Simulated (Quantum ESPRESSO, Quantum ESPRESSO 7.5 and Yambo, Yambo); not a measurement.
**ZrS2 (1T monolayer): G0W0 with Yambo, start to end**

Aim: the G0W0 gap of ZrS2 (1T monolayer) on PBE with spin-orbit coupling, step by step.

Main program and level: Quantum ESPRESSO 7.5 and Yambo 5.3.0; PBE and many-body steps on it, plane waves.

## 1. Starting point

The cell holds 3 atoms: 1 Zr and 2 S. Its edges and angles: a = 3.686 Å, b = 3.686 Å, c = 16.000 Å, α = 90.0°, β = 90.0°, γ = 120.0°. Vacuum lies along c.

The structure was relaxed with PBE. The runs that relaxed it are not among those shown.

## 2. Ground state

This step: Quantum ESPRESSO 7.5; DFT, PBE with spin-orbit coupling, plane waves, norm-conserving pseudopotentials.

The ground-state density comes first.

pw.in

```
&control
  calculation = 'scf'
  prefix = 'x'
  outdir = 'o'
  pseudo_dir = 'pseudo'
/
&system
  ibrav = 0
  nat = 3
  ntyp = 2
  ecutwfc = 58.0
  nbnd = 34
  force_symmorphic = .true.
  noncolin = .true.
  lspinorb = .true.
/
&electrons
  conv_thr = 1e-10
  electron_maxstep = 80
  mixing_beta = 0.5
/
ATOMIC_SPECIES
  Zr 91.224 Zr.upf
  S 32.06 S.upf
CELL_PARAMETERS angstrom
  3.6856801387 -0.0000000002 0.0000000000
  -1.8428400692 3.1918926304 0.0000000000
  0.0000000000 0.0000000000 16.0000000000
ATOMIC_POSITIONS crystal
  Zr 0.0000000000 0.0000000000 0.5000000000
  S 0.3333333333 0.6666666667 0.5905314989
  S 0.6666666667 0.3333333333 0.4094685011
K_POINTS automatic
  9 9 1 0 0 0
```

Launch:

```sh
$ OMP_NUM_THREADS=1 mpirun -n 8 pw.x -nk 8 -in pw.in > pw.out
```

The log of the run:

```text
Program PWSCF v.7.5 starts

     This program is part of the open-source Quantum ESPRESSO suite
     for quantum simulation of materials; please cite
         "P. Giannozzi et al., J. Phys.:Condens. Matter 21 395502 (2009);
         "P. Giannozzi et al., J. Phys.:Condens. Matter 29 465901 (2017);
         "P. Giannozzi et al., J. Chem. Phys. 152 154105 (2020);
     in publications or presentations arising from this work. More details at
     Message from routine setup:
     using ibrav=0 with symmetry is DISCOURAGED, use correct ibrav instead

     G-vector sticks info

     bravais-lattice index     =            0
     lattice parameter (alat)  =       6.9649  a.u.
     unit-cell volume          =    1270.2304 (a.u.)^3
     number of atoms/cell      =            3
     number of atomic types    =            2
     number of electrons       =        24.00
     number of Kohn-Sham states=           34
     kinetic-energy cutoff     =      58.0000  Ry
     charge density cutoff     =     232.0000  Ry
     scf convergence threshold =      1.0E-10
     mixing beta               =       0.5000
     number of iterations used =            8  plain     mixing
     Exchange-correlation= PBE
                           (   1   4   3   4   0   0   0)
     Non magnetic calculation with spin-orbit

     celldm(1)=   6.964926  celldm(2)=   0.000000  celldm(3)=   0.000000
     celldm(4)=   0.000000  celldm(5)=   0.000000  celldm(6)=   0.000000

     crystal axes: (cart. coord. in units of alat)
               a(1) = (   1.000000  -0.000000   0.000000 )
               a(2) = (  -0.500000   0.866025   0.000000 )
               a(3) = (   0.000000   0.000000   4.341125 )

     reciprocal axes: (cart. coord. in units 2 pi/alat)
               b(1) = (  1.000000  0.577350 -0.000000 )
               b(2) = (  0.000000  1.154701 -0.000000 )
               b(3) = ( -0.000000 -0.000000  0.230355 )
     Pseudo is Norm-conserving + core correction, Zval = 12.0
     Generated using ONCVPSP code by D. R. Hamann
     Using radial grid of 1622 points, 10 beta functions with:
     Pseudo is Norm-conserving + core correction, Zval =  6.0
     Generated using ONCVPSP code by D. R. Hamann
     Using radial grid of 1146 points, 10 beta functions with:
     Zr               12.00    91.22400     Zr( 1.00)
     S                 6.00    32.06000     S ( 1.00)

     12 Sym. Ops., with inversion, found

   Cartesian axes

     site n.     atom                  positions (alat units)
         1        Zr     tau(   1) = (   0.0000000   0.0000000   2.1705627  )
         2        S      tau(   2) = (  -0.0000000   0.5773503   2.5635713  )
         3        S      tau(   3) = (   0.5000000   0.2886751   1.7775541  )

     number of k points=    12
                       cart. coord. in units 2pi/alat
        k(    1) = (   0.0000000   0.0000000   0.0000000), wk =   0.0123457
        k(    2) = (   0.0000000   0.1283001   0.0000000), wk =   0.0740741
        k(    3) = (   0.0000000   0.2566001   0.0000000), wk =   0.0740741
        k(    4) = (   0.0000000   0.3849002   0.0000000), wk =   0.0740741
        k(    5) = (   0.0000000   0.5132002   0.0000000), wk =   0.0740741
        k(    6) = (   0.1111111   0.1924501   0.0000000), wk =   0.0740741
        k(    7) = (   0.1111111   0.3207501   0.0000000), wk =   0.1481481
        k(    8) = (   0.1111111   0.4490502   0.0000000), wk =   0.1481481
        k(    9) = (   0.1111111   0.5773503   0.0000000), wk =   0.0740741
        k(   10) = (   0.2222222   0.3849002   0.0000000), wk =   0.0740741
        k(   11) = (   0.2222222   0.5132002   0.0000000), wk =   0.1481481
        k(   12) = (   0.3333333   0.5773503   0.0000000), wk =   0.0246914

     Dense  grid:    75723 G-vectors     FFT dimensions: (  36,  36, 150)

     Initial potential from superposition of free atoms

     starting charge      23.9976, renormalised to      24.0000
     Starting wfcs are   36 randomized atomic wfcs

     per-process dynamical memory:   117.7 Mb

     Self-consistent Calculation

     iteration #  1     ecut=    58.00 Ry     beta= 0.50

     Threshold (ethr) on eigenvalues was too large:
     Diagonalizing with lowered threshold

     total energy              =    -145.67256711 Ry
     estimated scf accuracy    <       0.21115345 Ry

     iteration #  2     ecut=    58.00 Ry     beta= 0.50

     total energy              =    -145.70034331 Ry
     estimated scf accuracy    <       0.10333032 Ry

     iteration #  3     ecut=    58.00 Ry     beta= 0.50

     total energy              =    -145.72659097 Ry
     estimated scf accuracy    <       0.02068855 Ry

     iteration #  4     ecut=    58.00 Ry     beta= 0.50

     total energy              =    -145.72895082 Ry
     estimated scf accuracy    <       0.00117142 Ry

     iteration #  5     ecut=    58.00 Ry     beta= 0.50

     total energy              =    -145.72912883 Ry
     estimated scf accuracy    <       0.00039894 Ry

     iteration #  6     ecut=    58.00 Ry     beta= 0.50

     total energy              =    -145.72917204 Ry
     estimated scf accuracy    <       0.00001437 Ry

     iteration #  7     ecut=    58.00 Ry     beta= 0.50

     total energy              =    -145.72917819 Ry
     estimated scf accuracy    <       0.00000468 Ry

     iteration #  8     ecut=    58.00 Ry     beta= 0.50

     total energy              =    -145.72917875 Ry
     estimated scf accuracy    <       0.00000065 Ry

     iteration #  9     ecut=    58.00 Ry     beta= 0.50

     total energy              =    -145.72917883 Ry
     estimated scf accuracy    <       0.00000003 Ry

     iteration # 10     ecut=    58.00 Ry     beta= 0.50

     total energy              =    -145.72917884 Ry
     estimated scf accuracy    <       0.00000002 Ry

     iteration # 11     ecut=    58.00 Ry     beta= 0.50

     total energy              =    -145.72917884 Ry
     estimated scf accuracy    <          8.1E-10 Ry

     iteration # 12     ecut=    58.00 Ry     beta= 0.50

     total energy              =    -145.72917884 Ry
     estimated scf accuracy    <          1.0E-10 Ry

     iteration # 13     ecut=    58.00 Ry     beta= 0.50

     End of self-consistent calculation

          k = 0.0000 0.0000 0.0000 (  9571 PWs)   bands (ev):

   -50.4772 -50.4772 -29.6518 -29.6518 -27.9339 -27.9339 -27.8310 -27.8310
   -13.9441 -13.9441 -12.8022 -12.8022  -5.2506  -5.2506  -4.2080  -4.2080
    -4.1934  -4.1934  -2.3866  -2.3866  -1.6397  -1.6397  -1.5579  -1.5579
     0.0856   0.0856   0.0898   0.0898   1.0334   1.0334   3.6250   3.6251
     3.6264   3.6264

          k = 0.0000 0.1283 0.0000 (  9531 PWs)   bands (ev):

   -50.4752 -50.4752 -29.6595 -29.6595 -27.9372 -27.9372 -27.8497 -27.8497
   -13.8228 -13.8228 -12.8214 -12.8214  -5.0998  -5.0998  -4.4245  -4.4245
    -4.1273  -4.1273  -2.3536  -2.3536  -2.1259  -2.1259  -1.9091  -1.9091
     0.1652   0.1652   0.4799   0.4799   1.2027   1.2027   3.1082   3.1082
     3.5499   3.5499

          k = 0.0000 0.2566 0.0000 (  9517 PWs)   bands (ev):

   -50.4699 -50.4699 -29.6797 -29.6797 -27.9545 -27.9545 -27.8865 -27.8865
   -13.5089 -13.5089 -12.8629 -12.8629  -4.8352  -4.8352  -4.6068  -4.6068
    -3.9784  -3.9784  -3.5536  -3.5536  -2.3631  -2.3631  -1.9629  -1.9629
     0.0004   0.0004   1.1039   1.1039   1.5574   1.5574   2.8798   2.8798
     3.5184   3.5184

          k = 0.0000 0.3849 0.0000 (  9476 PWs)   bands (ev):

     [... further k-points ...]

     highest occupied, lowest unoccupied level (ev):    -1.5579   -0.3827

!    total energy              =    -145.72917884 Ry
     estimated scf accuracy    <          4.6E-11 Ry

     The total energy is the sum of the following terms:
     one-electron contribution =    -510.49960704 Ry
     hartree contribution      =     256.03040204 Ry
     xc contribution           =     -32.71883804 Ry
     ewald contribution        =     141.45886420 Ry

     convergence has been achieved in  13 iterations

     XML data file, charge density, pseudopotentials, collected wavefunctions

=------------------------------------------------------------------------------=
   JOB DONE.
=------------------------------------------------------------------------------=
```

It took 36 s on 8 MPI ranks of Arm Neoverse V1, shared host; peak memory 1.6 GiB.

Numbers from this step:

```yaml
total_energy: -1982.7465 eV
gap: 1.175 eV
k_of_the_valence_top: 0, 0, 0
k_of_the_conduction_bottom: 0, 0.4444, 0
least_direct_gap: 1.643 eV
```

The gap is indirect, with the least direct gap 0.47 eV higher.

## 3. Bands along the symmetry lines

Levels along a band path, at the cheap level, show where the edges lie and whether the meshes to come will hold them.

pw.in

```
&control
  calculation = 'bands'
  prefix = 'x'
  outdir = 'o'
  pseudo_dir = 'pseudo'
/
&system
  ibrav = 0
  nat = 3
  ntyp = 2
  ecutwfc = 58.0
  nbnd = 36
  force_symmorphic = .true.
  noncolin = .true.
  lspinorb = .true.
/
&electrons
  conv_thr = 1e-9
  electron_maxstep = 80
  diago_full_acc = .true.
  diago_thr_init = 5e-6
/
ATOMIC_SPECIES
  Zr 91.224 Zr.upf
  S 32.06 S.upf
CELL_PARAMETERS angstrom
  3.6856801387 -0.0000000002 0.0000000000
  -1.8428400692 3.1918926304 0.0000000000
  0.0000000000 0.0000000000 16.0000000000
ATOMIC_POSITIONS crystal
  Zr 0.0000000000 0.0000000000 0.5000000000
  S 0.3333333333 0.6666666667 0.5905314989
  S 0.6666666667 0.3333333333 0.4094685011
K_POINTS crystal
  25
  0.00000000 0.00000000 0.00000000 1
  0.06250000 0.00000000 0.00000000 1
  0.12500000 0.00000000 0.00000000 1
  0.18750000 0.00000000 0.00000000 1
  0.25000000 0.00000000 0.00000000 1
  0.31250000 0.00000000 0.00000000 1
  0.37500000 0.00000000 0.00000000 1
  0.43750000 0.00000000 0.00000000 1
  0.50000000 0.00000000 0.00000000 1
  0.47916667 0.04166667 0.00000000 1
  0.45833333 0.08333333 0.00000000 1
  0.43750000 0.12500000 0.00000000 1
  0.41666666 0.16666666 0.00000000 1
  0.39583333 0.20833333 0.00000000 1
  0.37500000 0.25000000 0.00000000 1
  0.35416666 0.29166666 0.00000000 1
  0.33333333 0.33333333 0.00000000 1
  0.29166666 0.29166666 0.00000000 1
  0.25000000 0.25000000 0.00000000 1
  0.20833333 0.20833333 0.00000000 1
  0.16666666 0.16666666 0.00000000 1
  0.12500000 0.12500000 0.00000000 1
  0.08333333 0.08333333 0.00000000 1
  0.04166667 0.04166667 0.00000000 1
  0.00000000 0.00000000 0.00000000 1
```

The log of the run:

```text
[banner, memory and clock lines left out]
Program PWSCF v.7.5 starts

     Atomic positions and unit cell read from directory:
     o/x.save/

     Message from routine setup:
     using ibrav=0 with symmetry is DISCOURAGED, use correct ibrav instead

     G-vector sticks info

     bravais-lattice index     =            0
     lattice parameter (alat)  =       6.9649  a.u.
     unit-cell volume          =    1270.2304 (a.u.)^3
     number of atoms/cell      =            3
     number of atomic types    =            2
     number of electrons       =        24.00
     number of Kohn-Sham states=           36
     kinetic-energy cutoff     =      58.0000  Ry
     charge density cutoff     =     232.0000  Ry
     Exchange-correlation= PBE
                           (   1   4   3   4   0   0   0)
     Non magnetic calculation with spin-orbit

     celldm(1)=   6.964926  celldm(2)=   0.000000  celldm(3)=   0.000000
     celldm(4)=   0.000000  celldm(5)=   0.000000  celldm(6)=   0.000000

     crystal axes: (cart. coord. in units of alat)
               a(1) = (   1.000000  -0.000000   0.000000 )
               a(2) = (  -0.500000   0.866025   0.000000 )
               a(3) = (   0.000000   0.000000   4.341125 )

     reciprocal axes: (cart. coord. in units 2 pi/alat)
               b(1) = (  1.000000  0.577350 -0.000000 )
               b(2) = (  0.000000  1.154701 -0.000000 )
               b(3) = ( -0.000000 -0.000000  0.230355 )
     Pseudo is Norm-conserving + core correction, Zval = 12.0
     Generated using ONCVPSP code by D. R. Hamann
     Using radial grid of 1622 points, 10 beta functions with:
     Pseudo is Norm-conserving + core correction, Zval =  6.0
     Generated using ONCVPSP code by D. R. Hamann
     Using radial grid of 1146 points, 10 beta functions with:
     Zr               12.00    91.22400     Zr( 1.00)
     S                 6.00    32.06000     S ( 1.00)

     12 Sym. Ops., with inversion, found

   Cartesian axes

     site n.     atom                  positions (alat units)
         1        Zr     tau(   1) = (   0.0000000   0.0000000   2.1705627  )
         2        S      tau(   2) = (  -0.0000000   0.5773503   2.5635713  )
         3        S      tau(   3) = (   0.5000000   0.2886751   1.7775541  )

     number of k points=    25
                       cart. coord. in units 2pi/alat
        k(    1) = (   0.0000000   0.0000000   0.0000000), wk =   0.0400000
        k(    2) = (   0.0625000   0.0360844   0.0000000), wk =   0.0400000
        k(    3) = (   0.1250000   0.0721688   0.0000000), wk =   0.0400000
[...]
[... 13 further rows ...]
        k(   24) = (   0.0416667   0.0721688   0.0000000), wk =   0.0400000
        k(   25) = (   0.0000000   0.0000000   0.0000000), wk =   0.0400000

     Dense  grid:    75723 G-vectors     FFT dimensions: (  36,  36, 150)

     The potential is recalculated from file :
     o/x.save/charge-density

     Starting wfcs are   36 randomized atomic wfcs

     Band Structure Calculation

     End of band structure calculation

          k = 0.0000 0.0000 0.0000 (  9571 PWs)   bands (ev):

   -50.4773 -50.4773 -29.6519 -29.6519 -27.9340 -27.9340 -27.8310 -27.8310
   -13.9441 -13.9441 -12.8022 -12.8022  -5.2506  -5.2506  -4.2081  -4.2081
    -4.1934  -4.1934  -2.3867  -2.3867  -1.6398  -1.6398  -1.5579  -1.5579
[...]
3.6264   3.6264   3.9227   3.9227

          k = 0.0625 0.0361 0.0000 (  9547 PWs)   bands (ev):

[...]
3.5966   3.5966   4.0387   4.0387

          k = 0.1250 0.0722 0.0000 (  9535 PWs)   bands (ev):

[...]
3.5368   3.5368   4.3412   4.3412

[...]
k = 0.0417 0.0722 0.0000 (  9561 PWs)   bands (ev):

[...]
3.5754   3.5754   4.0790   4.0791

          k = 0.0000 0.0000 0.0000 (  9571 PWs)   bands (ev):

[...]
-4.1934  -4.1934  -2.3867  -2.3867  -1.6398  -1.6398  -1.5579  -1.5579
     0.0855   0.0855   0.0897   0.0897   1.0334   1.0334   3.6250   3.6250
     3.6264   3.6264   3.9227   3.9227

     XML data file, pseudopotentials, collected wavefunctions
```

Wall time 25 s (8 MPI ranks); peak memory 1.2 GiB.

Numbers from this step:

```yaml
gap: 1.153 eV
k_of_the_valence_top: 0, 0, 0
k_of_the_conduction_bottom: 0.5, 0, 0
least_direct_gap: 1.643 eV
```

The gap is 1.153 eV, −0.022 eV from the run before at this level.

The electronic bands at the labelled points (eV, zero at the top of the highest filled band):

```csv
point,band 21,band 22,band 23,band 24,band 25,band 26,band 27,band 28
Γ,-0.08,-0.08,0.00,0.00,1.64,1.64,1.65,1.65
halfway,-0.88,-0.88,-0.45,-0.45,1.49,1.49,2.79,2.79
M,-1.17,-1.17,-0.96,-0.96,1.15,1.15,3.31,3.31
halfway,-1.79,-1.79,-1.22,-1.22,1.82,1.82,3.24,3.24
K,-1.80,-1.80,-1.55,-1.55,2.34,2.34,3.09,3.09
halfway,-1.53,-1.53,-0.49,-0.49,2.08,2.08,2.35,2.35
Γ,-0.08,-0.08,0.00,0.00,1.64,1.64,1.65,1.65
```

## 4. Empty states on the mesh, 6×6×1 mesh, 320 bands

The sums over transitions need many empty states on a uniform mesh; this step solves for them.

pw.in

```
&control
  calculation = 'nscf'
  prefix = 'x'
  outdir = 'o'
  pseudo_dir = 'pseudo'
/
&system
  ibrav = 0
  nat = 3
  ntyp = 2
  ecutwfc = 58.0
  nbnd = 320
  force_symmorphic = .true.
  noncolin = .true.
  lspinorb = .true.
/
&electrons
  conv_thr = 1e-9
  electron_maxstep = 80
  diago_full_acc = .true.
  diago_thr_init = 5e-6
/
ATOMIC_SPECIES
  Zr 91.224 Zr.upf
  S 32.06 S.upf
CELL_PARAMETERS angstrom
  3.6856801387 -0.0000000002 0.0000000000
  -1.8428400692 3.1918926304 0.0000000000
  0.0000000000 0.0000000000 16.0000000000
ATOMIC_POSITIONS crystal
  Zr 0.0000000000 0.0000000000 0.5000000000
  S 0.3333333333 0.6666666667 0.5905314989
  S 0.6666666667 0.3333333333 0.4094685011
K_POINTS automatic
  6 6 1 0 0 0
```

Launch:

```sh
$ OMP_NUM_THREADS=1 mpirun -n 8 pw.x -nk 4 -in pw.in > pw.out
```

The log of the run:

```text
[banner, memory and clock lines left out]
Program PWSCF v.7.5 starts

     Atomic positions and unit cell read from directory:
     o/x.save/

     Message from routine setup:
     using ibrav=0 with symmetry is DISCOURAGED, use correct ibrav instead

     bravais-lattice index     =            0
     lattice parameter (alat)  =       6.9649  a.u.
     unit-cell volume          =    1270.2304 (a.u.)^3
     number of atoms/cell      =            3
     number of atomic types    =            2
     number of electrons       =        24.00
     number of Kohn-Sham states=          320
     kinetic-energy cutoff     =      58.0000  Ry
     charge density cutoff     =     232.0000  Ry
     Exchange-correlation= PBE
                           (   1   4   3   4   0   0   0)
     Non magnetic calculation with spin-orbit

     celldm(1)=   6.964926  celldm(2)=   0.000000  celldm(3)=   0.000000
     celldm(4)=   0.000000  celldm(5)=   0.000000  celldm(6)=   0.000000

     crystal axes: (cart. coord. in units of alat)
               a(1) = (   1.000000  -0.000000   0.000000 )
               a(2) = (  -0.500000   0.866025   0.000000 )
               a(3) = (   0.000000   0.000000   4.341125 )

     reciprocal axes: (cart. coord. in units 2 pi/alat)
               b(1) = (  1.000000  0.577350 -0.000000 )
               b(2) = (  0.000000  1.154701 -0.000000 )
               b(3) = ( -0.000000 -0.000000  0.230355 )
     Pseudo is Norm-conserving + core correction, Zval = 12.0
     Generated using ONCVPSP code by D. R. Hamann
     Using radial grid of 1622 points, 10 beta functions with:
     Pseudo is Norm-conserving + core correction, Zval =  6.0
     Generated using ONCVPSP code by D. R. Hamann
     Using radial grid of 1146 points, 10 beta functions with:
     Zr               12.00    91.22400     Zr( 1.00)
     S                 6.00    32.06000     S ( 1.00)

     12 Sym. Ops., with inversion, found

   Cartesian axes

     site n.     atom                  positions (alat units)
         1        Zr     tau(   1) = (   0.0000000   0.0000000   2.1705627  )
         2        S      tau(   2) = (  -0.0000000   0.5773503   2.5635713  )
         3        S      tau(   3) = (   0.5000000   0.2886751   1.7775541  )

     number of k points=     7
                       cart. coord. in units 2pi/alat
        k(    1) = (   0.0000000   0.0000000   0.0000000), wk =   0.0277778
        k(    2) = (   0.0000000   0.1924501   0.0000000), wk =   0.1666667
        k(    3) = (   0.0000000   0.3849002   0.0000000), wk =   0.1666667
        k(    4) = (  -0.0000000  -0.5773503   0.0000000), wk =   0.0833333
        k(    5) = (   0.1666667   0.2886751   0.0000000), wk =   0.1666667
        k(    6) = (   0.1666667   0.4811252   0.0000000), wk =   0.3333333
        k(    7) = (   0.3333333   0.5773503   0.0000000), wk =   0.0555556

     Dense  grid:    75723 G-vectors     FFT dimensions: (  36,  36, 150)

     The potential is recalculated from file :
     o/x.save/charge-density

     Starting wfcs are   36 randomized atomic wfcs +  284 random wfcs

     Band Structure Calculation

     End of band structure calculation

          k = 0.0000 0.0000 0.0000 (  9571 PWs)   bands (ev):

   -50.4773 -50.4773 -29.6519 -29.6519 -27.9340 -27.9340 -27.8311 -27.8311
   -13.9441 -13.9441 -12.8022 -12.8022  -5.2506  -5.2506  -4.2081  -4.2081
    -4.1934  -4.1934  -2.3867  -2.3867  -1.6398  -1.6398  -1.5579  -1.5579
[...]
[... 28 further rows ...]
[...]
k = 0.0000 0.1925 0.0000 (  9527 PWs)   bands (ev):

[...]
[... 28 further rows ...]
[...]
k = 0.0000 0.3849 0.0000 (  9476 PWs)   bands (ev):

[...]
[... 28 further rows ...]
    46.6936  46.6936  46.9206  46.9206  47.3055  47.3055  47.3652  47.3652
    47.6324  47.6324  47.9022  47.9022  48.0607  48.0607  48.3291  48.3292

          k =-0.0000-0.5774 0.0000 (  9422 PWs)   bands (ev):

     [... further k-points ...]

     highest occupied, lowest unoccupied level (ev):    -1.5579   -0.4045

     XML data file, pseudopotentials, collected wavefunctions
```

Wall time 2.1 min (8 MPI ranks); peak memory 2.6 GiB.

This step gave:

```
gap                                                           : 1.153 eV
k of the valence top                                          : 0, 0, 0
k of the conduction bottom                                    : 0, -0.5, 0
least direct gap                                              : 1.643 eV
k points computed                                             : 7
lowest point of the top converged band, above the valence top : 47.77 eV
```

On this mesh the gap is 1.153 eV.

(Continued in part 2 of 2.)

[Paths, hosts, dates, memory and timing lines, banners, echoed tables and standing remarks are left out of the program output.]

[Logs are printed without paths, hosts, clocks, repeated set-up lines and the standing remarks that a program may print on its own settings, such as how far it seeks lower states.]

[Runs of the session that timed out or met a known fault of the program may be left out.]

[Hosts, paths, dates, database ids (printed as entryN), source tags and the programs' standing remarks are cut or masked in the printed files.]
